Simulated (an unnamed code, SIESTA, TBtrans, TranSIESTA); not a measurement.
**Green-function transport: Pb(111) with the stacking steps -**

Which level of theory is enough for the transmission of Pb(111) with the stacking steps -? The current runs along the third cell vector; the first and last atoms are layers of the leads.

Program: SIESTA 5.4.2, TranSIESTA 5.4.2, TBtrans 5.4.2 and the unnamed code. Level of theory: PBE, numerical atomic orbitals (DZP), PseudoDojo norm-conserving files converted to PSML; other levels are named step by step, in the first sound run; inputs show where later runs differ. Results are calculated unless marked as measured.

### 1. The structure

The cell holds 14 atoms: 14 Pb. Its edges and angles: a = 3.557 Å, b = 3.557 Å, c = 40.657 Å, α = 90.0°, β = 90.0°, γ = 60.0°. Regions: left electrode layer, 3 atoms (3 Pb); scattering region, 8 atoms (8 Pb); right electrode layer, 3 atoms (3 Pb). The structure's axis is c.

Structure file:

```
Pb
1.0
     3.55675    0.00000    0.00000
     1.77837    3.08023    0.00000
     0.00000    0.00000   40.65701
Pb
14
Direct
  0.00000 0.00000 0.03571
  0.33333 0.33333 0.10714
  0.66667 0.66667 0.17857
  0.00000 0.00000 0.25000
  0.33333 0.33333 0.32143
  0.66667 0.66667 0.39286
  0.33333 0.33333 0.46429
  0.66667 0.66667 0.53571
  0.00000 0.00000 0.60714
  0.33333 0.33333 0.67857
  0.66667 0.66667 0.75000
  0.00000 0.00000 0.82143
  0.33333 0.33333 0.89286
  0.66667 0.66667 0.96429
```

### 2. The electrode

The half-infinite leads enter through self-energies, which come from the Hamiltonian of one bulk principal layer. This run also gives the lead's Fermi level, to which the junction is matched.

File ELEC.fdf:

```
SystemLabel ELEC
NumberOfAtoms 3
NumberOfSpecies 1
%block ChemicalSpeciesLabel
  1 82 Pb
%endblock ChemicalSpeciesLabel
LatticeConstant 1.0 Ang
%block LatticeVectors
  3.556747 0.000000 0.000000
  1.778374 3.080233 0.000000
  0.000000 0.000000 8.712216
%endblock LatticeVectors
AtomicCoordinatesFormat Ang
%block AtomicCoordinatesAndAtomicSpecies
  0.000000 0.000000 1.452036 1
  1.778374 1.026744 4.356108 1
  3.556747 2.053489 7.260180 1
%endblock AtomicCoordinatesAndAtomicSpecies
XC.Functional GGA
XC.Authors PBE
PAO.BasisSize DZP
PAO.EnergyShift 0.01 Ry
PAO.SplitNorm 0.15
Mesh.Cutoff 250 Ry
ElectronicTemperature 300 K
Spin non-polarized
MaxSCFIterations 200
SCF.MustConverge true
SCF.DM.Tolerance 0.0001
SCF.H.Tolerance 0.001 eV
SCF.Mixer.Method Pulay
SCF.Mixer.Weight 0.05
SCF.Mixer.History 10
WriteMullikenPop 1
%block kgrid.MonkhorstPack
  8 0 0 0.0
  0 8 0 0.0
  0 0 12 0.0
%endblock kgrid.MonkhorstPack
Diag.ParallelOverK true
TS.HS.Save true
TS.DE.Save true
```

Started as:

```
$ OMP_NUM_THREADS=1 mpirun -n 4 siesta ELEC.fdf > dzp.lead.out
```

The log of the run:

```text
[set-up: chosen lines alone; mixer, timer, moment and ruler lines and repeats of a warning are left out throughout]
                           *  WELCOME TO SIESTA  *
reinit: Reading from file ELEC.fdf
reinit: System Label: ELEC
Semicore shell(s) with 10 electrons included in the valence for Pb
%block PAO.Basis                 # Define Basis set
# WARNING: This information might be incomplete!
Pb                    4                    # Species label, number of l-shells
 n=6   0   2                         # n, l, Nzeta
   5.458      3.944
   1.000      1.000
 n=6   1   2                         # n, l, Nzeta
   7.641      5.652
   1.000      1.000
 n=5   2   1                         # n, l, Nzeta
   3.677
   1.000
 n=6   2   1                         # n, l, Nzeta
   7.641
   1.000
%endblock PAO.Basis
siesta: System type = bulk
initatomlists: Number of atoms, orbitals, and projectors:      3    54    54
redata: Spin configuration                          = none
redata: Mesh Cutoff                                 =   250.0000 Ry
redata: Max. number of SCF Iter                     =      200
Total number of electrons:    42.000000
siesta: k-grid: Number of k-points = 424
Attempting to read DM from file... Failed...
InitMesh: MESH = 30 x 30 x 90 = 81000
InitMesh: Mesh cutoff (required, used) =   250.000   262.167 Ry
[...]
iscf     Eharris(eV)        E_KS(eV)     FreeEng(eV)     dDmax    Ef(eV) dHmax(eV)
   scf:    1    -5745.546641    -5742.723402    -5742.726873  0.570394 -2.937749  2.752576
   scf:    2    -5742.855246    -5742.789695    -5742.793188  0.013260 -2.954344  2.556273
   scf:    3    -5743.478143    -5743.188283    -5743.192685  0.144476 -3.173469  0.051900
   scf:    4    -5743.185290    -5743.187067    -5743.191554  0.008978 -3.191943  0.142008
   scf:    5    -5743.189409    -5743.188369    -5743.192788  0.006444 -3.184946  0.016920
   scf:    6    -5743.188417    -5743.188395    -5743.192805  0.000768 -3.184091  0.002171
   scf:    7    -5743.188398    -5743.188397    -5743.192805  0.000075 -3.184047  0.000715
SCF Convergence by DM+H criterion
max |DM_out - DM_in|         :     0.0000753683
max |H_out - H_in|      (eV) :     0.0007151718
SCF cycle converged after 7 iterations
[...]
siesta: E_KS(eV) =            -5743.1884
[...]
Max    0.000001    constrained
[...]
siesta: Final energy (eV):
siesta:  Band Struct. =    -711.691123
siesta:       Kinetic =    2800.461458
siesta:       Hartree =    1054.896108
siesta:         Edftu =       0.000000
siesta:       Eso     =       0.000000
siesta:    Ext. field =       0.000000
siesta:         Exch. =   -1524.682756
siesta:         Corr. =    -104.254644
siesta:     Bulk bias =       0.000000
siesta:   Exch.-corr. =   -1628.937399
siesta:  Ion-electron =   -4697.634929
siesta:       Ion-ion =   -3271.973634
siesta:       Ekinion =       0.000000
siesta: D3 dispersion =       0.000000
siesta:         Total =   -5743.188397
siesta:         Fermi =      -3.184047
[...]
WARNING: BASIS_ENTHALPY and BASIS_HARRIS_ENTHALPY files are deprecated. They will be removed in future releases.
[...]
Mulliken Atomic Populations:
Atom #   charge [q] valence [e]  Species
     1    -0.000000   14.000000  Pb
     2     0.000000   14.000000  Pb
     3     0.000000   14.000000  Pb
--------------------
 Total     0.000000
[...]
Job completed
Job completed
```

It took 9 s on 4 MPI ranks of Arm Neoverse N1, shared host; peak memory 0.66 GiB.

This step gave:

```
free energy                                    : -5743.1928 eV
Fermi energy                                   : -3.184 eV
orbitals                                       : 54
largest coupling past the next principal layer : 0 eV
```

SIESTA lists orbital radii in bohr. The longest on the lead's atoms, 7.64 bohr, is 4.04 Å, so two such orbitals overlap up to 8.09 Å; the nearest atoms of layers two apart are 11.80 Å apart. The projectors of the pseudopotentials let the Hamiltonian reach a little farther than the overlap.

The open system couples each principal layer to its neighbours alone. The stored Hamiltonian has no element past the next layer.

### 3. The junction at zero bias, case PBE, DZP

This step: PBE, numerical atomic orbitals (DZP), PseudoDojo norm-conserving files converted to PSML; open system by non-equilibrium Green functions (TranSIESTA 5.4.2).

The scattering region is made self-consistent with the leads attached; the density comes from a contour in the complex plane, and the charge is free to flow in or out.

File DEV.fdf:

```
SystemLabel DEV
NumberOfAtoms 14
NumberOfSpecies 1
%block ChemicalSpeciesLabel
  1 82 Pb
%endblock ChemicalSpeciesLabel
LatticeConstant 1.0 Ang
%block LatticeVectors
  3.556747 0.000000 0.000000
  1.778374 3.080233 0.000000
  0.000000 0.000000 40.657006
%endblock LatticeVectors
AtomicCoordinatesFormat Ang
%block AtomicCoordinatesAndAtomicSpecies
  0.000000 0.000000 1.452036 1
  1.778374 1.026744 4.356108 1
  3.556747 2.053489 7.260180 1
  0.000000 0.000000 10.164251 1
  1.778374 1.026744 13.068323 1
  3.556747 2.053489 15.972395 1
  1.778374 1.026744 18.876467 1
  3.556747 2.053489 21.780539 1
  0.000000 0.000000 24.684611 1
  1.778374 1.026744 27.588683 1
  3.556747 2.053489 30.492754 1
  0.000000 0.000000 33.396826 1
  1.778374 1.026744 36.300898 1
  3.556747 2.053489 39.204970 1
%endblock AtomicCoordinatesAndAtomicSpecies
XC.Functional GGA
XC.Authors PBE
PAO.BasisSize DZP
PAO.EnergyShift 0.01 Ry
PAO.SplitNorm 0.15
Mesh.Cutoff 250 Ry
ElectronicTemperature 300 K
Spin non-polarized
MaxSCFIterations 200
SCF.MustConverge true
SCF.DM.Tolerance 0.002
SCF.H.Tolerance 0.03 eV
TS.SCF.DM.Tolerance 0.0001
TS.SCF.H.Tolerance 2.205e-04 Ry
SCF.Mixer.Method Pulay
SCF.Mixer.Weight 0.05
SCF.Mixer.History 10
WriteMullikenPop 1
%block kgrid.MonkhorstPack
  8 0 0 0.0
  0 8 0 0.0
  0 0 2 0.0
%endblock kgrid.MonkhorstPack
%block TS.Elecs
  Left
  Right
%endblock TS.Elecs
%block TS.Elec.Left
  HS ELEC.TSHS
  DM-init bulk
  chemical-potential Left
  semi-inf-direction -A3
  electrode-position 1
  bulk true
  Eta 0.0001 eV
  Out-of-core true
  tbt.Out-of-core false
%endblock TS.Elec.Left
%block TS.Elec.Right
  HS ELEC.TSHS
  DM-init bulk
  chemical-potential Right
  semi-inf-direction +A3
  electrode-position end -1
  bulk true
  Eta 0.0001 eV
  Out-of-core true
  tbt.Out-of-core false
%endblock TS.Elec.Right
%block TS.ChemPots
  Left
  Right
%endblock TS.ChemPots
%block TS.ChemPot.Left
  mu V/2
  contour.eq
    begin
      C-Left
      T-Left
    end
%endblock TS.ChemPot.Left
%block TS.Contour.C-Left
  part circle
  from -40.0 eV + V/2 to -10 kT + V/2
  points 25
  method g-legendre
%endblock TS.Contour.C-Left
%block TS.Contour.T-Left
  part tail
  from prev to inf
  points 10
  method g-fermi
%endblock TS.Contour.T-Left
%block TS.ChemPot.Right
  mu -V/2
  contour.eq
    begin
      C-Right
      T-Right
    end
%endblock TS.ChemPot.Right
%block TS.Contour.C-Right
  part circle
  from -40.0 eV - V/2 to -10 kT - V/2
  points 25
  method g-legendre
%endblock TS.Contour.C-Right
%block TS.Contour.T-Right
  part tail
  from prev to inf
  points 10
  method g-fermi
%endblock TS.Contour.T-Right
TS.Elecs.Neglect.Principal true
TS.Contours.Eq.Pole 2.5 eV
%block TS.Contours.nEq
  neq
%endblock TS.Contours.nEq
%block TS.Contour.nEq.neq
  part line
  from -|V|/2 - 5 kT to |V|/2 + 5 kT
  delta 0.02 eV
  method mid-rule
%endblock TS.Contour.nEq.neq
Diag.ParallelOverK true
SaveElectrostaticPotential true
DM.UseSaveDM true
SolutionMethod transiesta
TS.Voltage 0 eV
TS.SCF.dQ.Converge false
TS.Contours.nEq.Eta 0.005 eV
```

Started as:

```
$ OMP_NUM_THREADS=1 mpirun -n 4 siesta DEV.fdf > dzp.scf0.out
```

The log of the run:

```text
[set-up: chosen lines alone; mixer, timer, moment and ruler lines and repeats of a warning are left out throughout]
                           *  WELCOME TO SIESTA  *
reinit: Reading from file DEV.fdf
reinit: System Label: DEV
Semicore shell(s) with 10 electrons included in the valence for Pb
# WARNING: This information might be incomplete!
siesta: System type = bulk
initatomlists: Number of atoms, orbitals, and projectors:     14   252   252
redata: Spin configuration                          = none
redata: Mesh Cutoff                                 =   250.0000 Ry
redata: Max. number of SCF Iter                     =      200
Total number of electrons:   196.000000
siesta: k-grid: Number of k-points = 77
Electrode: Left has very few k-points in the semi-infinite direction, at least 20 is recommended.
ts: Voltage                                         =    0.0000 Volts
ts: Electronic temperature                          =  300.000000 K
ts: Solution method                                 =    BTD
ts:           >> Electrodes <<
ts: >> Left
ts:   Semi-infinite direction for electrode         = negative wrt. E3
ts:   Chemical shift                                =    0.000000 eV
ts:   Electronic temperature                        =  300.000000 K
ts:   Bulk H, S in electrode region                 =    T
ts: >> Right
ts:   Semi-infinite direction for electrode         = positive wrt. E3
ts:   Chemical shift                                =    0.000000 eV
ts:   Electronic temperature                        =  300.000000 K
ts:   Bulk H, S in electrode region                 =    T
ts:            >> Residual contour <<
ts:    Number of poles                              =   16
ts:          >> Equilibrium contour <<
 Left principal cell is perfect!
 Right principal cell is perfect!
Attempting to read DM, EDM from TSDE file... Failed...
Attempting to read DM from file... Failed...
transiesta: Initialization run using siesta
InitMesh: MESH = 30 x 30 x 400 = 360000
InitMesh: Mesh cutoff (required, used) =   250.000   262.167 Ry
[...]
iscf     Eharris(eV)        E_KS(eV)     FreeEng(eV)     dDmax    Ef(eV) dHmax(eV)
   scf:    1   -26812.373970   -26799.285891   -26799.306926  0.570818 -2.972275  3.461367
   scf:    2   -26799.496946   -26799.480241   -26799.501139  0.016514 -2.995509  8.726344
   scf:    3   -26799.155742   -26799.329654   -26799.350531  0.002184 -2.982490 11.140801
   scf:    4   -26802.904669   -26801.355685   -26801.375053  0.126053 -3.535845  3.304424
   scf:    5   -26801.501709   -26801.449845   -26801.468701  0.015715 -3.611233  0.468561
   scf:    6   -26801.482806   -26801.470630   -26801.488621  0.013882 -3.680349  0.255991
   scf:    7   -26801.471105   -26801.471484   -26801.489480  0.002202 -3.675417  0.287162
   scf:    8   -26801.471946   -26801.471879   -26801.489850  0.000656 -3.678509  0.099045
   scf:    9   -26801.470757   -26801.471688   -26801.489590  0.000967 -3.686327  0.110582
   scf:   10   -26801.472181   -26801.471994   -26801.489947  0.000653 -3.683152  0.046195
   scf:   11   -26801.472059   -26801.472032   -26801.490004  0.000175 -3.683652  0.027810
SCF Convergence by DM+H criterion
max |DM_out - DM_in|         :     0.0001748446
max |H_out - H_in|      (eV) :     0.0278096112
SCF cycle converged after 11 iterations
[...]
*  WELCOME TO TRANSIESTA  *
[...]
transiesta: Initializing bulk DM in electrodes.
[...]
transiesta: Charge distribution, target =    196.00000
Total charge                  [Q]  :    195.99526
Device                        [D]  :    111.45217
Left                          [E1] :    41.44715
Left                 / device [C1] :     0.54834
Right                         [E2] :    41.44715
Right                / device [C2] :     0.54759
Other                         [O]  :      0.55285
Excess charge                [dQ]  : -4.74351E-03
ts-q:         D        E1        C1        E2        C2         dQ
ts-q:   111.208    41.447     0.258    41.447     0.209 -0.877E+00
[...]
iscf     Eharris(eV)        E_KS(eV)     FreeEng(eV)     dDmax    Ef(eV) dHmax(eV)
ts-scf:    1   -30041.793974   -30056.831644   -30056.831644  0.079681 -3.683652 11.268534
ts-q:   112.052    41.447     0.956    41.447     0.949  0.140E+01
ts-scf:    2   -29981.570426   -30033.256474   -30033.256474  1.423659 -3.683652 76.287100
ts-q:   112.779    41.447     0.947    41.447     0.951  0.212E+01
ts-scf:    3   -30085.943488   -30064.082841   -30064.082841  0.279008 -3.683652 28.055682
ts-q:   111.683    41.447     0.660    41.447     0.817  0.607E+00
ts-scf:    4   -30061.174895   -30069.368890   -30069.368890  0.828645 -3.683652 17.986355
ts-q:   111.635    41.447     0.747    41.447     0.736  0.565E+00
ts-scf:    5   -30070.698174   -30071.086182   -30071.086182  0.121976 -3.683652  8.570895
ts-q:   111.515    41.447     0.644    41.447     0.613  0.218E+00
ts-scf:    6   -30066.438748   -30069.260027   -30069.260027  0.102338 -3.683652  3.561283
ts-q:   111.496    41.447     0.603    41.447     0.632  0.178E+00
ts-scf:    7   -30068.534647   -30068.970457   -30068.970457  0.024504 -3.683652  3.495524
ts-q:   111.414    41.447     0.499    41.447     0.493 -0.147E+00
ts-scf:    8   -30062.173021   -30065.951512   -30065.951512  0.066422 -3.683652  1.956316
ts-q:   111.456    41.447     0.562    41.447     0.559  0.235E-01
ts-scf:    9   -30069.344704   -30067.683324   -30067.683324  0.025380 -3.683652  0.433868
ts-q:   111.457    41.447     0.561    41.447     0.569  0.336E-01
ts-scf:   10   -30067.899022   -30067.791008   -30067.791008  0.004639 -3.683652  0.794618
ts-q:   111.445    41.447     0.559    41.447     0.539 -0.998E-02
ts-scf:   11   -30066.895777   -30067.373429   -30067.373429  0.014324 -3.683652  1.051588
ts-q:   111.447    41.447     0.559    41.447     0.549  0.260E-02
ts-scf:   12   -30067.653736   -30067.513079   -30067.513079  0.004510 -3.683652  0.540708
ts-q:   111.442    41.447     0.554    41.447     0.538 -0.194E-01
ts-scf:   13   -30067.066773   -30067.297006   -30067.297006  0.004796 -3.683652  0.944749
ts-q:   111.439    41.447     0.544    41.447     0.544 -0.258E-01
ts-scf:   14   -30067.189899   -30067.249044   -30067.249044  0.004398 -3.683652  0.327115
ts-q:   111.445    41.447     0.550    41.447     0.553 -0.453E-02
ts-scf:   15   -30067.658504   -30067.450004   -30067.450004  0.004186 -3.683652  0.080156
ts-q:   111.445    41.447     0.551    41.447     0.551 -0.551E-02
ts-scf:   16   -30067.428143   -30067.439408   -30067.439408  0.000689 -3.683652  0.052197
ts-q:   111.445    41.447     0.551    41.447     0.551 -0.466E-02
ts-scf:   17   -30067.450254   -30067.444628   -30067.444628  0.000232 -3.683652  0.032284
ts-q:   111.446    41.447     0.551    41.447     0.552 -0.363E-02
ts-scf:   18   -30067.460637   -30067.452395   -30067.452395  0.000386 -3.683652  0.018604
ts-q:   111.446    41.447     0.551    41.447     0.552 -0.381E-02
ts-scf:   19   -30067.448880   -30067.450682   -30067.450682  0.000073 -3.683652  0.008087
ts-q:   111.446    41.447     0.551    41.447     0.552 -0.403E-02
ts-scf:   20   -30067.446626   -30067.448708   -30067.448708  0.000072 -3.683652  0.000988
SCF Convergence by DM+H criterion
max |DM_out - DM_in|         :     0.0000721786
max |H_out - H_in|      (eV) :     0.0009878549
     Q(TS) - Q(dev)          :    -0.0040284056
SCF cycle converged after 20 iterations
[...]
siesta: E_KS(eV) =           -26801.4614
[...]
Max    0.102657    constrained
[...]
Max    0.100164    constrained
[...]
transiesta: Charge distribution, target =    196.00000
Total charge                  [Q]  :    195.99597
Device                        [D]  :    111.44577
Left                          [E1] :    41.44715
Left                 / device [C1] :     0.55134
Right                         [E2] :    41.44715
Right                / device [C2] :     0.55172
Other                         [O]  :      0.55285
Excess charge                [dQ]  : -4.02841E-03
[...]
siesta: Final energy (eV):
siesta:  Band Struct. =   -3416.641479
siesta:       Kinetic =   13069.004864
siesta:       Hartree =    4827.437709
siesta:         Edftu =       0.000000
siesta:       Eso     =       0.000000
siesta:    Ext. field =       0.000000
siesta:         Exch. =   -7115.195225
siesta:         Corr. =    -486.519315
siesta:     Bulk bias =       0.000000
siesta:   Exch.-corr. =   -7601.714540
siesta:  Ion-electron =  -21827.080759
siesta:       Ion-ion =  -15269.108640
siesta:       Ekinion =       0.000000
siesta: D3 dispersion =       0.000000
siesta:         Total =  -26801.461365
ts:         E-dN  =       0.000000
ts:     Band Stru =   -1958.462525
ts:       Kinetic =    7471.790227
ts:      Ion-elec =  -19495.853466
ts:         Total =  -30067.448708
siesta:         Fermi =      -3.683652
siesta: Atomic forces (eV/Ang):
siesta:      1    0.000000    0.000000    0.001173
siesta:      2    0.000000    0.000000    0.007484
siesta:      3   -0.000003   -0.000002   -0.099440
siesta:      4    0.000000    0.000000    0.028152
siesta:      5   -0.000001   -0.000000   -0.036008
siesta:      6   -0.000003   -0.000002   -0.100164
siesta:      7    0.000002    0.000002    0.098475
siesta:      8    0.000001    0.000000    0.036426
siesta:      9   -0.000001   -0.000000   -0.035564
siesta:     10   -0.000001    0.000000    0.003164
siesta:     11    0.000001   -0.000000    0.000753
siesta:     12    0.000003    0.000002    0.102657
siesta:     13   -0.000001    0.000000   -0.006100
siesta:     14    0.000000   -0.000000   -0.001150
siesta: ----------------------------------------
siesta:    Tot    0.000000   -0.000000   -0.000140
[...]
WARNING: BASIS_ENTHALPY and BASIS_HARRIS_ENTHALPY files are deprecated. They will be removed in future releases.
[...]
Mulliken Atomic Populations:
Atom #   charge [q] valence [e]  Species
     1    -0.000000   14.000000  Pb
     2    -0.000029   14.000029  Pb
     3     0.000784   13.999216  Pb
     4    -0.000322   14.000322  Pb
     5     0.002460   13.997540  Pb
     6    -0.001204   14.001204  Pb
     7    -0.001092   14.001092  Pb
     8     0.002304   13.997696  Pb
     9    -0.000440   14.000440  Pb
    10     0.000519   13.999481  Pb
    11     0.000481   13.999519  Pb
    12     0.000574   13.999426  Pb
    13    -0.000006   14.000006  Pb
    14     0.000000   14.000000  Pb
--------------------
 Total     0.004028
[...]
Job completed
Job completed
```

The job ended after 2.1 min (4 MPI ranks; peak memory 0.91 GiB).

Numbers from this step:

```
orbitals                         : 252
excess charge of the open region : -0.00403 e
```

The open region is not held to a fixed charge; it ends 0.0040 electron under neutrality, which is small.

(Part 1 of 4 ends here.)

[Logs are printed without paths, hosts, clocks, repeated set-up lines and the standing remarks that a program may print on its own settings, such as how far it seeks lower states.]

[Hosts, paths, dates, database ids (printed as entryN), source tags and the programs' standing remarks are cut or masked in the printed files.]

[The hand estimate by Mott's formula is printed only where it lies within 25 % of the full integral.]
